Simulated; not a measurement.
Records of electronic-structure calculations.

## NaBr6N: relaxing a made-up structure

It takes space group R-3m (No. 166, trigonal). Conventional cell: a = 10.038 Å, b = 10.038 Å, c = 6.665 Å, α = 90.00°, β = 90.00°, γ = 120.00°. Br has 1 N at 2.41 Å and 1 Br at 2.54 Å and 2 Na at 2.89 to 3.76 Å nearest. Nearest to Na lie 12 Br at 2.89 to 3.76 Å and 2 N at 3.33 Å. N has 6 Br at 2.41 Å nearest. Farther neighbours and most contacts between anions are not listed.

```yaml
method: DFT, PBEsol, plane-wave PAW, files of the set soft_1, scalar-relativistic, no spin, cell and ions relaxed at zero pressure; PAW set soft_1
program: unnamed code
settings: cutoff 420 eV, 5×5×5 k-mesh, Fermi-Dirac occupations, smearing width 0.05 eV, PAW set soft 1
cost: 1 run, 26 s in all on 4 threads of Arm Neoverse V2, shared host (the runs of this entry)
space_group_relaxed: R-3m
conventional_cell: a = 10.038, b = 10.038, c = 6.665 Å; α = 90.0°, β = 90.0°, γ = 120.0°
volume_per_atom: 24.23 Å³ (guess 27.43)
```

NaBr6N relaxes to R-3m with a = 10.038, b = 10.038 and c = 6.665 Å. The guessed volume was 13 % too large.

[Logs are printed without paths, hosts, clocks, repeated set-up lines and the standing remarks that a program may print on its own settings, such as how far it seeks lower states.]

[Hosts, paths, dates, database ids (printed as entryN), source tags and the programs' standing remarks are cut or masked in the printed files.]
